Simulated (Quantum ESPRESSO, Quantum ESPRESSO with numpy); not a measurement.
# Carriers in GeCl2 (invented, fluorite type), part 6 of 6

Wanted: the gap, valleys, effective masses and constant-relaxation-time transport of GeCl2 (invented, fluorite type).

Quantum ESPRESSO 7.5; DFT LDA, scalar-relativistic, plane waves, PseudoDojo norm-conserving pseudopotentials.

So far. Step 4 (Ground state): At this level the gap is 2.26 eV on the k-mesh of the self-consistent run, which can miss the band edges. Step 6 (Bands along a path): The path shows an indirect gap of 2.24 eV (valence top at L, conduction bottom between Γ and X). The least direct gap is 3.18 eV. The relaxed cell has a = 6.395 Å (conventional setting).

## 9. Curvature at the band edges

The curvature is taken from levels at small steps around each extremum, in 13 directions and at two step lengths.

Input file bands.in:

```
&control
  verbosity = 'high'
   calculation = 'bands'
   prefix = 'x'
   outdir = './tmp'
   pseudo_dir = './pseudo'
/
&system
  nbnd = 23
   ibrav = 0
   nat = 3
   ntyp = 2
   ecutwfc = 78.0
   occupations = 'fixed'
/
&electrons
  diago_full_acc = .true.
  diago_thr_init = 1.0d-9
   conv_thr = 1.0d-12
   mixing_beta = 0.7
   electron_maxstep = 100
/
ATOMIC_SPECIES
 Ge     72.6300  Ge.upf
 Cl     35.4500  Cl.upf
CELL_PARAMETERS angstrom
     0.000000000    3.197587237    3.197587237
     3.197587237    0.000000000    3.197587237
     3.197587237    3.197587237    0.000000000
ATOMIC_POSITIONS crystal
 Ge     0.000000000   0.000000000   0.000000000
 Cl     0.250000000   0.250000000   0.250000000
 Cl     0.750000000   0.750000000   0.750000000
K_POINTS crystal
 159
   0.000000000  0.210418372  0.210418372 1
   0.000000000  0.230774844  0.230774844 1
   0.020356473  0.210418372  0.230774844 1
   0.020356473  0.230774844  0.210418372 1
   0.014394200  0.224812572  0.239206771 1
  -0.014394200  0.224812572  0.210418372 1
   0.014394200  0.239206771  0.224812572 1
  -0.014394200  0.210418372  0.224812572 1
      [... 151 more points cut here ...]
```

Command:

```bash
$ OMP_NUM_THREADS=1 mpirun -n 4 pw.x -nk 4 -in bands.in > bands.out
```

The log of the run:

```text
[banner, memory and clock lines left out]
Program PWSCF v.7.5

     Atomic positions and unit cell read from directory:
     ./tmp/x.save/

     Message from routine setup:
     using ibrav=0 with symmetry is DISCOURAGED, use correct ibrav instead

     G-vector sticks info

     bravais-lattice index     =            0
     lattice parameter (alat)  =       8.5455  a.u.
     unit-cell volume          =     441.2592 (a.u.)^3
     number of atoms/cell      =            3
     number of atomic types    =            2
     number of electrons       =        28.00
     number of Kohn-Sham states=           23
     kinetic-energy cutoff     =      78.0000  Ry
     charge density cutoff     =     312.0000  Ry
     Exchange-correlation= SLA  PW   NOGX NOGC
                           (   1   4   0   0   0   0   0)

     celldm(1)=   8.545476  celldm(2)=   0.000000  celldm(3)=   0.000000
     celldm(4)=   0.000000  celldm(5)=   0.000000  celldm(6)=   0.000000

     crystal axes: (cart. coord. in units of alat)
               a(1) = (   0.000000   0.707107   0.707107 )
               a(2) = (   0.707107   0.000000   0.707107 )
               a(3) = (   0.707107   0.707107   0.000000 )

     reciprocal axes: (cart. coord. in units 2 pi/alat)
               b(1) = ( -0.707107  0.707107  0.707107 )
               b(2) = (  0.707107 -0.707107  0.707107 )
               b(3) = (  0.707107  0.707107 -0.707107 )

     PseudoPot. # 1 for Ge read from file:
     ./pseudo/Ge.upf
     Pseudo is Norm-conserving + core correction, Zval = 14.0
     Using radial grid of 1524 points,  6 beta functions with:
                l(1) =   0
                l(2) =   0
                l(3) =   1
                l(4) =   1
                l(5) =   2
                l(6) =   2

     PseudoPot. # 2 for Cl read from file:
     ./pseudo/Cl.upf
     Pseudo is Norm-conserving + core correction, Zval =  7.0
     Using radial grid of 1016 points,  6 beta functions with:
                l(1) =   0
                l(2) =   0
                l(3) =   1
                l(4) =   1
                l(5) =   2
                l(6) =   2

     atomic species   valence    mass     pseudopotential
     Ge               14.00    72.63000     Ge( 1.00)
     Cl                7.00    35.45000     Cl( 1.00)

     48 Sym. Ops., with inversion, found

   Cartesian axes

     site n.     atom                  positions (alat units)
         1        Ge     tau(   1) = (   0.0000000   0.0000000   0.0000000  )
         2        Cl     tau(   2) = (   0.3535534   0.3535534   0.3535534  )
         3        Cl     tau(   3) = (   1.0606602   1.0606602   1.0606602  )

   Crystallographic axes

     site n.     atom                  positions (cryst. coord.)
         1        Ge     tau(   1) = (  0.0000000  0.0000000  0.0000000  )
         2        Cl     tau(   2) = (  0.2500000  0.2500000  0.2500000  )
         3        Cl     tau(   3) = (  0.7500000  0.7500000  0.7500000  )

     number of k points=   159
                       cart. coord. in units 2pi/alat
        k(    1) = (   0.2975765  -0.0000000   0.0000000), wk =   0.0125786
        k(    2) = (   0.3263649  -0.0000000   0.0000000), wk =   0.0125786
        k(    3) = (   0.2975765   0.0287884   0.0000000), wk =   0.0125786
        k(    4) = (   0.2975765   0.0000000   0.0287884), wk =   0.0125786
        k(    5) = (   0.3179330   0.0203565   0.0000000), wk =   0.0125786
        k(    6) = (   0.3179330  -0.0203565   0.0000000), wk =   0.0125786
        [...]

                       cryst. coord.
        k(    1) = (   0.0000000   0.2104184   0.2104184), wk =   0.0125786
        k(    2) = (  -0.0000000   0.2307748   0.2307748), wk =   0.0125786
        k(    3) = (   0.0203565   0.2104184   0.2307748), wk =   0.0125786
        k(    4) = (   0.0203565   0.2307748   0.2104184), wk =   0.0125786
        k(    5) = (   0.0143942   0.2248126   0.2392068), wk =   0.0125786
        k(    6) = (  -0.0143942   0.2248126   0.2104184), wk =   0.0125786
        [...]

     Dense  grid:    40857 G-vectors     FFT dimensions: (  50,  50,  50)

     Dynamical RAM for                 wfc:       1.80 MB

     Dynamical RAM for     wfc (w. buffer):       1.80 MB

     Dynamical RAM for           str. fact:       1.25 MB

     Dynamical RAM for           local pot:       0.00 MB

     Dynamical RAM for          nlocal pot:       4.23 MB

     Dynamical RAM for                qrad:       2.84 MB

     Dynamical RAM for          rho,v,vnew:       4.73 MB

     Dynamical RAM for           G-vectors:       2.65 MB

     Dynamical RAM for          h,s,v(r/c):       0.10 MB

     Dynamical RAM for          <psi|beta>:       0.02 MB

     Dynamical RAM for                 psi:       3.60 MB

     Dynamical RAM for                hpsi:       3.60 MB

     Dynamical RAM for      wfcinit/wfcrot:       3.62 MB

     The potential is recalculated from file :
     ./tmp/x.save/charge-density

     Starting wfcs are   17 randomized atomic wfcs +    6 random wfcs

     Band Structure Calculation
     Davidson diagonalization with overlap

     Computing kpt #:     1  of    40 on this pool

     Computing kpt #:     2  of    40 on this pool

     Computing kpt #:     3  of    40 on this pool

     Computing kpt #:     4  of    40 on this pool

     Computing kpt #:     5  of    40 on this pool

     Computing kpt #:     6  of    40 on this pool

     Computing kpt #:     7  of    40 on this pool

     Computing kpt #:     8  of    40 on this pool

     Computing kpt #:     9  of    40 on this pool

     Computing kpt #:    10  of    40 on this pool

     Computing kpt #:    11  of    40 on this pool

     Computing kpt #:    12  of    40 on this pool

     Computing kpt #:    13  of    40 on this pool

     Computing kpt #:    14  of    40 on this pool

     Computing kpt #:    15  of    40 on this pool

     Computing kpt #:    16  of    40 on this pool

[...]
Computing kpt #:    33  of    40 on this pool

     Computing kpt #:    34  of    40 on this pool

     Computing kpt #:    35  of    40 on this pool

     Computing kpt #:    36  of    40 on this pool

     Computing kpt #:    37  of    40 on this pool

     Computing kpt #:    38  of    40 on this pool

     Computing kpt #:    39  of    40 on this pool

     Computing kpt #:    40  of    40 on this pool

     ethr =  1.00E-09,  avg # of iterations = 48.9

     End of band structure calculation

          k = 0.2976-0.0000 0.0000 (  5109 PWs)   bands (ev):

   -19.0205 -19.0195 -19.0190 -19.0183 -19.0183  -9.8330  -8.2258  -1.1439
     1.3038   1.3038   2.8904   3.6956   3.8313   3.8313   7.3449   8.7429
     8.7429  13.3509  13.7260  14.6245  17.1834  17.1834  18.4057

          k = 0.3264-0.0000 0.0000 (  5089 PWs)   bands (ev):

   -19.0207 -19.0195 -19.0190 -19.0181 -19.0181  -9.7787  -8.2587  -1.3317
     1.2172   1.2172   3.0537   3.7082   3.8894   3.8894   7.3515   8.9245
     8.9245  13.4544  13.7230  14.8880  17.0142  17.0142  18.5619

          k = 0.2976 0.0288 0.0000 (  5104 PWs)   bands (ev):

   -19.0205 -19.0195 -19.0190 -19.0183 -19.0183  -9.8301  -8.2285  -1.1503
     1.3048   1.3131   2.8848   3.6052   3.8352   3.9082   7.3630   8.7393
     8.7513  13.3624  13.7294  14.6250  17.1586  17.1864  18.4393

          k = 0.2976 0.0000 0.0288 (  5104 PWs)   bands (ev):

   -19.0205 -19.0195 -19.0190 -19.0183 -19.0183  -9.8301  -8.2285  -1.1503
     1.3048   1.3131   2.8848   3.6052   3.8352   3.9082   7.3630   8.7393
     8.7513  13.3624  13.7294  14.6250  17.1586  17.1864  18.4393

     [... levels at further points cut ...]
          k =-0.6739-0.0332-0.0332 (  5139 PWs)   bands (ev):

   -19.0226 -19.0199 -19.0186 -19.0169 -19.0169  -9.2143  -8.5401  -2.8777
     0.5972   0.6052   3.6127   4.3135   4.3459   4.7440   8.0016  10.4087
    10.4347  12.3496  14.8626  15.0559  17.1606  17.1713  17.7091

     XML data file, pseudopotentials, collected wavefunctions
```

The job ended after 73 s (4 MPI ranks of Arm Neoverse V1, shared host; peak memory 0.08 GiB).

This step gave:

```
gap                             : 2.234 eV
least direct gap at the extrema : 3.184 eV
```

Principal masses from central differences at 0.008 and 0.03 1/Å; none where several bands meet, where no mass tensor could be fitted or where the gap at the point is too small for a parabola; 0.04 and 0.08 1/Å away from Γ, extrapolated to zero step, since the plane-wave count jumps with k. Band extrema:

| band | point | k1 | k2 | k3 | valleys in the zone | degeneracy | E - E_VBM (eV) | direct gap there (eV) | m1 (m_e) | m2 (m_e) | m3 (m_e) | DOS mass of one valley (m_e) | conductivity mass (m_e) | non-parabolicity (1/eV) |
| --- | --- | --- | --- | --- | --- | --- | --- | --- | --- | --- | --- | --- | --- | --- |
| conduction | Γ-X 0.42 | 0 | 0.2104 | 0.2104 | 6 | 1 | 2.234 | 3.514 | 0.335 | 0.335 | 0.926 | 0.47 | 0.426 | - |
| valence | L | 0 | 0 | -0.5 | 4 | 1 | 0 | 4.215 | 0.888 | 0.888 | 1.43 | 1.04 | 1.02 | - |
| valence | X | 0 | -0.5 | -0.5 | 3 | 1 | -0.342 | 3.184 | 0.404 | 3.63 | 3.63 | 1.75 | 0.991 | - |

Cartesian directions of the cell. Directional masses, by row:

| band | point | branch from the edge | offset from the edge (eV) | m along 100 (m_e) | m along 010 (m_e) | m along 001 (m_e) | m along 110 (m_e) | m along 101 (m_e) | m along 011 (m_e) | m along 111 (m_e) |
| --- | --- | --- | --- | --- | --- | --- | --- | --- | --- | --- |
| conduction | Γ-X 0.42 | 1 | 0 | 0.926 | 0.335 | 0.335 | 0.492 | 0.492 | 0.335 | 0.426 |
| valence | L | 1 | 0 | 1.02 | 1.02 | 1.02 | 1.19 | 0.889 | 0.889 | 0.927 |
| valence | X | 1 | 0 | 0.404 | 3.63 | 3.63 | 0.727 | 0.727 | 3.63 | 0.991 |

The band alignment (eV, zero at the valence-band maximum):

|  | energy (eV) |
| --- | --- |
| conduction Γ-X 0.42 | 2.23 |
| valence L | 0.00 |
| valence X | -0.34 |

The refined gap is 2.234 eV, 25 meV under the value on the ground-state mesh, which misses an extremum.

## 10. Transport from the interpolated bands

The bands are interpolated by star functions and summed on a fine mesh. With rigid bands and one relaxation time τ, the Seebeck coefficient is free of τ and the conductivities scale with it.

This step: DFT LDA, scalar-relativistic, plane waves, PseudoDojo norm-conserving pseudopotentials (Quantum ESPRESSO with numpy post-processing).

This step gave:

- hole density-of-states mass at 300 K: 2.68 m_e, all valleys
- electron density-of-states mass at 300 K: 1.64 m_e, all valleys; rough where light
- gap used: 2.234 eV

Rigid bands, constant relaxation time; rows that the mesh does not resolve are left out; x, y and z agree. Transport, by row, the first 40 of 48 rows:

| T (K) | doping (cm^-3, + holes) | mu - E_VBM (eV) | S x (uV/K) | sigma/tau x (1/(Ω m s)) | kappa_e/tau x (W/(m K s)) | S² sigma/tau x (W/(m K² s)) | R_H, B along z (cm³/C) | Lorenz number (1e-8 V²/K²) | conductivity mass (m_e) | minority/majority carriers | mean S with tau ~ 1/DOS (uV/K) |
| --- | --- | --- | --- | --- | --- | --- | --- | --- | --- | --- | --- |
| 300 | -1.00e21 | 2.443 | -52.2 | 5.79e19 | 3.96e14 | 1.57e11 | -0.00571 | 2.28 | 0.487 | 1.00e-42 | -29.8 |
| 300 | -3.00e20 | 2.329 | -102.7 | 1.81e19 | 1.21e14 | 1.91e11 | -0.0194 | 2.23 | 0.467 | 2.80e-40 | -62.4 |
| 300 | -1.00e20 | 2.27 | -164.1 | 6.42e18 | 4.07e13 | 1.73e11 | -0.059 | 2.12 | 0.439 | 8.10e-39 | -109.6 |
| 300 | -3.00e19 | 2.226 | -252 | 1.99e18 | 1.20e13 | 1.27e11 | -0.197 | 2.01 | 0.424 | 1.50e-37 | -193 |
| 300 | -1.00e19 | 2.193 | -341.7 | 6.73e17 | 3.98e12 | 7.85e10 | -0.593 | 1.97 | 0.419 | 1.60e-36 | -281.2 |
| 300 | -3.00e18 | 2.161 | -443.6 | 2.03e17 | 1.19e12 | 3.99e10 | -1.98 | 1.96 | 0.417 | 1.80e-35 | -382.6 |
| 300 | -1.00e18 | 2.132 | -537.8 | 6.76e16 | 3.96e11 | 1.96e10 | -5.93 | 1.95 | 0.417 | 1.70e-34 | -476.5 |
| 300 | -1.00e17 | 2.072 | -736 | 6.77e15 | 3.96e10 | 3.67e9 | -59.3 | 1.95 | 0.416 | 1.70e-32 | -674.6 |
| 300 | 1.00e17 | 0.181 | 817.2 | 2.66e15 | 1.49e10 | 1.78e9 | 61.2 | 1.87 | 1.06 | 1.70e-32 | 767.1 |
| 300 | 1.00e18 | 0.1214 | 618.8 | 2.66e16 | 1.49e11 | 1.02e10 | 6.12 | 1.87 | 1.06 | 1.70e-34 | 568.8 |
| 300 | 3.00e18 | 0.0928 | 524.3 | 7.98e16 | 4.47e11 | 2.19e10 | 2.04 | 1.87 | 1.06 | 1.90e-35 | 474.4 |
| 300 | 1.00e19 | 0.0611 | 421.1 | 2.66e17 | 1.49e12 | 4.71e10 | 0.612 | 1.87 | 1.06 | 1.60e-36 | 371.6 |
| 300 | 3.00e19 | 0.0311 | 328.1 | 7.96e17 | 4.51e12 | 8.56e10 | 0.204 | 1.89 | 1.06 | 1.70e-37 | 279.5 |
| 300 | 1.00e20 | -0.0056 | 229.7 | 2.63e18 | 1.53e13 | 1.39e11 | 0.0612 | 1.94 | 1.07 | 1.20e-38 | 184.2 |
| 300 | 3.00e20 | -0.0492 | 148.8 | 7.78e18 | 4.75e13 | 1.72e11 | 0.0204 | 2.04 | 1.09 | 7.60e-40 | 109.6 |
| 300 | 1.00e21 | -0.1275 | 79.1 | 2.52e19 | 1.66e14 | 1.57e11 | 0.00606 | 2.2 | 1.12 | 1.10e-41 | 51.4 |
| 600 | -1.00e21 | 2.43 | -97 | 5.58e19 | 7.02e14 | 5.25e11 | -0.00576 | 2.09 | 0.505 | 1.20e-21 | -58.7 |
| 600 | -3.00e20 | 2.303 | -173 | 1.77e19 | 2.11e14 | 5.29e11 | -0.0194 | 1.99 | 0.479 | 4.80e-20 | -121.6 |
| 600 | -1.00e20 | 2.225 | -254.6 | 6.05e18 | 7.10e13 | 3.92e11 | -0.0585 | 1.96 | 0.466 | 6.60e-19 | -194.7 |
| 600 | -3.00e19 | 2.155 | -352.7 | 1.84e18 | 2.14e13 | 2.29e11 | -0.196 | 1.93 | 0.459 | 8.60e-18 | -289.4 |
| 600 | -1.00e19 | 2.096 | -445.7 | 6.16e17 | 7.12e12 | 1.22e11 | -0.587 | 1.93 | 0.458 | 8.10e-17 | -381.4 |
| 600 | -3.00e18 | 2.033 | -548.8 | 1.85e17 | 2.14e12 | 5.57e10 | -1.96 | 1.93 | 0.457 | 9.10e-16 | -484.2 |
| 600 | -1.00e18 | 1.975 | -643.3 | 6.17e16 | 7.13e11 | 2.55e10 | -5.88 | 1.92 | 0.457 | 8.20e-15 | -578.6 |
| 600 | -1.00e17 | 1.856 | -841.6 | 6.17e15 | 7.13e10 | 4.37e9 | -58.8 | 1.92 | 0.456 | 8.30e-13 | -776.9 |
| 600 | 1.00e17 | 0.4178 | 911.3 | 2.54e15 | 2.87e10 | 2.11e9 | 60.9 | 1.88 | 1.11 | 8.30e-13 | 858.1 |
| 600 | 1.00e18 | 0.2986 | 712.9 | 2.54e16 | 2.87e11 | 1.29e10 | 6.09 | 1.88 | 1.11 | 8.30e-15 | 659.7 |
| 600 | 3.00e18 | 0.2417 | 618.2 | 7.62e16 | 8.61e11 | 2.91e10 | 2.03 | 1.88 | 1.11 | 9.20e-16 | 565.1 |
| 600 | 1.00e19 | 0.1791 | 514.7 | 2.54e17 | 2.87e12 | 6.73e10 | 0.609 | 1.89 | 1.11 | 8.20e-17 | 461.6 |
| 600 | 3.00e19 | 0.1212 | 420.6 | 7.61e17 | 8.63e12 | 1.35e11 | 0.203 | 1.89 | 1.11 | 8.90e-18 | 367.8 |
| 600 | 1.00e20 | 0.0552 | 318.8 | 2.53e18 | 2.89e13 | 2.57e11 | 0.0608 | 1.91 | 1.11 | 7.40e-19 | 266.8 |
| 600 | 3.00e20 | -0.0121 | 229.4 | 7.51e18 | 8.83e13 | 3.95e11 | 0.0202 | 1.96 | 1.13 | 6.70e-20 | 179.4 |
| 600 | 1.00e21 | -0.1089 | 142 | 2.43e19 | 3.08e14 | 4.91e11 | 0.00603 | 2.11 | 1.16 | 3.10e-21 | 95 |
| 900 | -1.00e21 | 2.409 | -134.2 | 5.38e19 | 9.60e14 | 9.69e11 | -0.00578 | 1.98 | 0.524 | 2.00e-14 | -89.3 |
| 900 | -3.00e20 | 2.263 | -220.7 | 1.70e19 | 2.87e14 | 8.27e11 | -0.0194 | 1.88 | 0.498 | 4.40e-13 | -165.7 |
| 900 | -1.00e20 | 2.161 | -308.7 | 5.76e18 | 9.61e13 | 5.49e11 | -0.0583 | 1.85 | 0.489 | 5.00e-12 | -248.9 |
| 900 | -3.00e19 | 2.062 | -409.9 | 1.74e18 | 2.89e13 | 2.93e11 | -0.195 | 1.84 | 0.485 | 6.00e-11 | -348.1 |
| 900 | -1.00e19 | 1.974 | -503.7 | 5.82e17 | 9.63e12 | 1.48e11 | -0.584 | 1.84 | 0.484 | 5.50e-10 | -441.3 |
| 900 | -3.00e18 | 1.881 | -607.2 | 1.75e17 | 2.89e12 | 6.44e10 | -1.95 | 1.84 | 0.484 | 6.20e-9 | -544.6 |
| 900 | -1.00e18 | 1.795 | -701.8 | 5.82e16 | 9.63e11 | 2.87e10 | -5.85 | 1.84 | 0.484 | 5.60e-8 | -639.1 |
| 900 | -1.00e17 | 1.616 | -900.2 | 5.82e15 | 9.64e10 | 4.72e9 | -58.5 | 1.84 | 0.484 | 5.60e-6 | -837.5 |

Mean of the diagonal. The Seebeck coefficient by p-type doping:

| p-type doping (cm^-3) | 300 K (μV/K) | 600 K (μV/K) | 900 K (μV/K) |
| --- | --- | --- | --- |
| 1.0e17 | 817 | 911 | 971 |
| 1.0e18 | 619 | 713 | 773 |
| 3.0e18 | 524 | 618 | 678 |
| 1.0e19 | 421 | 515 | 574 |
| 3.0e19 | 328 | 421 | 480 |
| 1.0e20 | 230 | 319 | 378 |
| 3.0e20 | 149 | 229 | 286 |
| 1.0e21 | 79.1 | 142 | 193 |

Density of states against energy, zero at the valence-band maximum; read off at these points:

| energy (eV) | density of states (states/eV/cell) |
| --- | --- |
| -1.50 | 3.14 |
| -1.46 | 3.67 |
| -1.40 | 2.71 |
| -1.30 | 2.38 |
| -1.20 | 2.83 |
| -1.10 | 3.65 |
| -1.00 | 3.96 |
| -0.90 | 5.10 |
| -0.80 | 5.08 |
| -0.76 | 5.45 |
| -0.70 | 4.16 |
| -0.60 | 4.41 |
| -0.58 | 4.76 |
| -0.50 | 3.82 |
| -0.40 | 2.63 |
| -0.30 | 1.40 |
| -0.20 | 0.993 |
| -0.10 | 0.654 |
| 0.00 | 0.065 |
| 0.10 | 0 |
| 0.20 | 0 |
| 0.30 | 0 |
| 0.40 | 0 |
| 0.50 | 0 |
| 0.60 | 0 |
| 0.70 | 0 |
| 0.80 | 0 |
| 0.90 | 0 |
| 1.00 | 0 |
| 1.10 | 0 |
| 1.20 | 0 |
| 1.30 | 0 |
| 1.40 | 0 |
| 1.50 | 0 |
| 1.60 | 0 |
| 1.70 | 0 |
| 1.80 | 0 |
| 1.90 | 0 |
| 2.00 | 0 |
| 2.10 | 0 |
| 2.20 | 0 |
| 2.30 | 0.231 |
| 2.40 | 0.411 |
| 2.50 | 0.565 |
| 2.60 | 0.775 |
| 2.70 | 0.863 |
| 2.80 | 0.939 |
| 2.90 | 1.15 |
| 3.00 | 1.18 |
| 3.10 | 1.27 |
| 3.20 | 1.34 |
| 3.30 | 1.49 |
| 3.40 | 1.47 |
| 3.50 | 1.53 |
| 3.60 | 1.66 |
| 3.70 | 1.85 |

Settings: bands on 16×16×16 points, 940 star functions (5 a point), sums on 99×99×99; no shift of the gap.

The thermal density-of-states mass of electrons, 1.6 mₑ, agrees with 1.6 mₑ from the curvature and the valley count.

## 11. Summary of results

| Quantity | Value |
| --- | --- |
| gap | 2.234 eV, indirect |
| valence-band maximum | L |
| conduction-band minimum | Γ–X at 0.42 |
| electron masses (mₑ) | 0.335, 0.335, 0.926 |
| electron valleys | 6 |
| hole masses (mₑ) | 0.888, 0.888, 1.43 |
| hole valleys | 4 |
| Seebeck coefficient at 300 K, n-type 1e19 cm⁻³ (x, y, z) | -342, -342, -342 µV/K |
| Seebeck coefficient at 300 K, p-type 1e19 cm⁻³ (x, y, z) | 421, 421, 421 µV/K |

**Reading.** GeCl2 (invented, fluorite type) has an indirect gap of 2.23 eV at this level, from L to Γ–X at 0.42, with conductivity masses of 0.43 mₑ (from the curvature) for electrons and 1.0 mₑ for holes. The conduction valley is anisotropic: its heaviest mass is 2.8 times its lightest. At 1e20 cm⁻³ and 300 K the power factor over τ is larger for electrons, by a factor of 1.2; equal relaxation times are assumed, which favours heavy bands. Between 1e17 and 1e18 cm⁻³ the Seebeck coefficient of holes falls by 198 µV/K, the (k/e) ln 10 = 198 µV/K a decade of a non-degenerate gas. Semilocal functionals usually give gaps that are too small, and light masses that are too light along with them. Spin–orbit coupling is left out, which can shift and split bands of the heavier elements. The structure was built on a prototype and is not known to exist; its stability against other structures was not tested. A zone-centre mode is imaginary: this structure is unstable and would distort.

[Launcher and loader lines and one remark on files are left out of these logs.]

[Logs are printed without paths, hosts, clocks, repeated set-up lines and the standing remarks that a program may print on its own settings, such as how far it seeks lower states.]

[Hosts, paths, dates, database ids (printed as entryN), source tags and the programs' standing remarks are cut or masked in the printed files.]
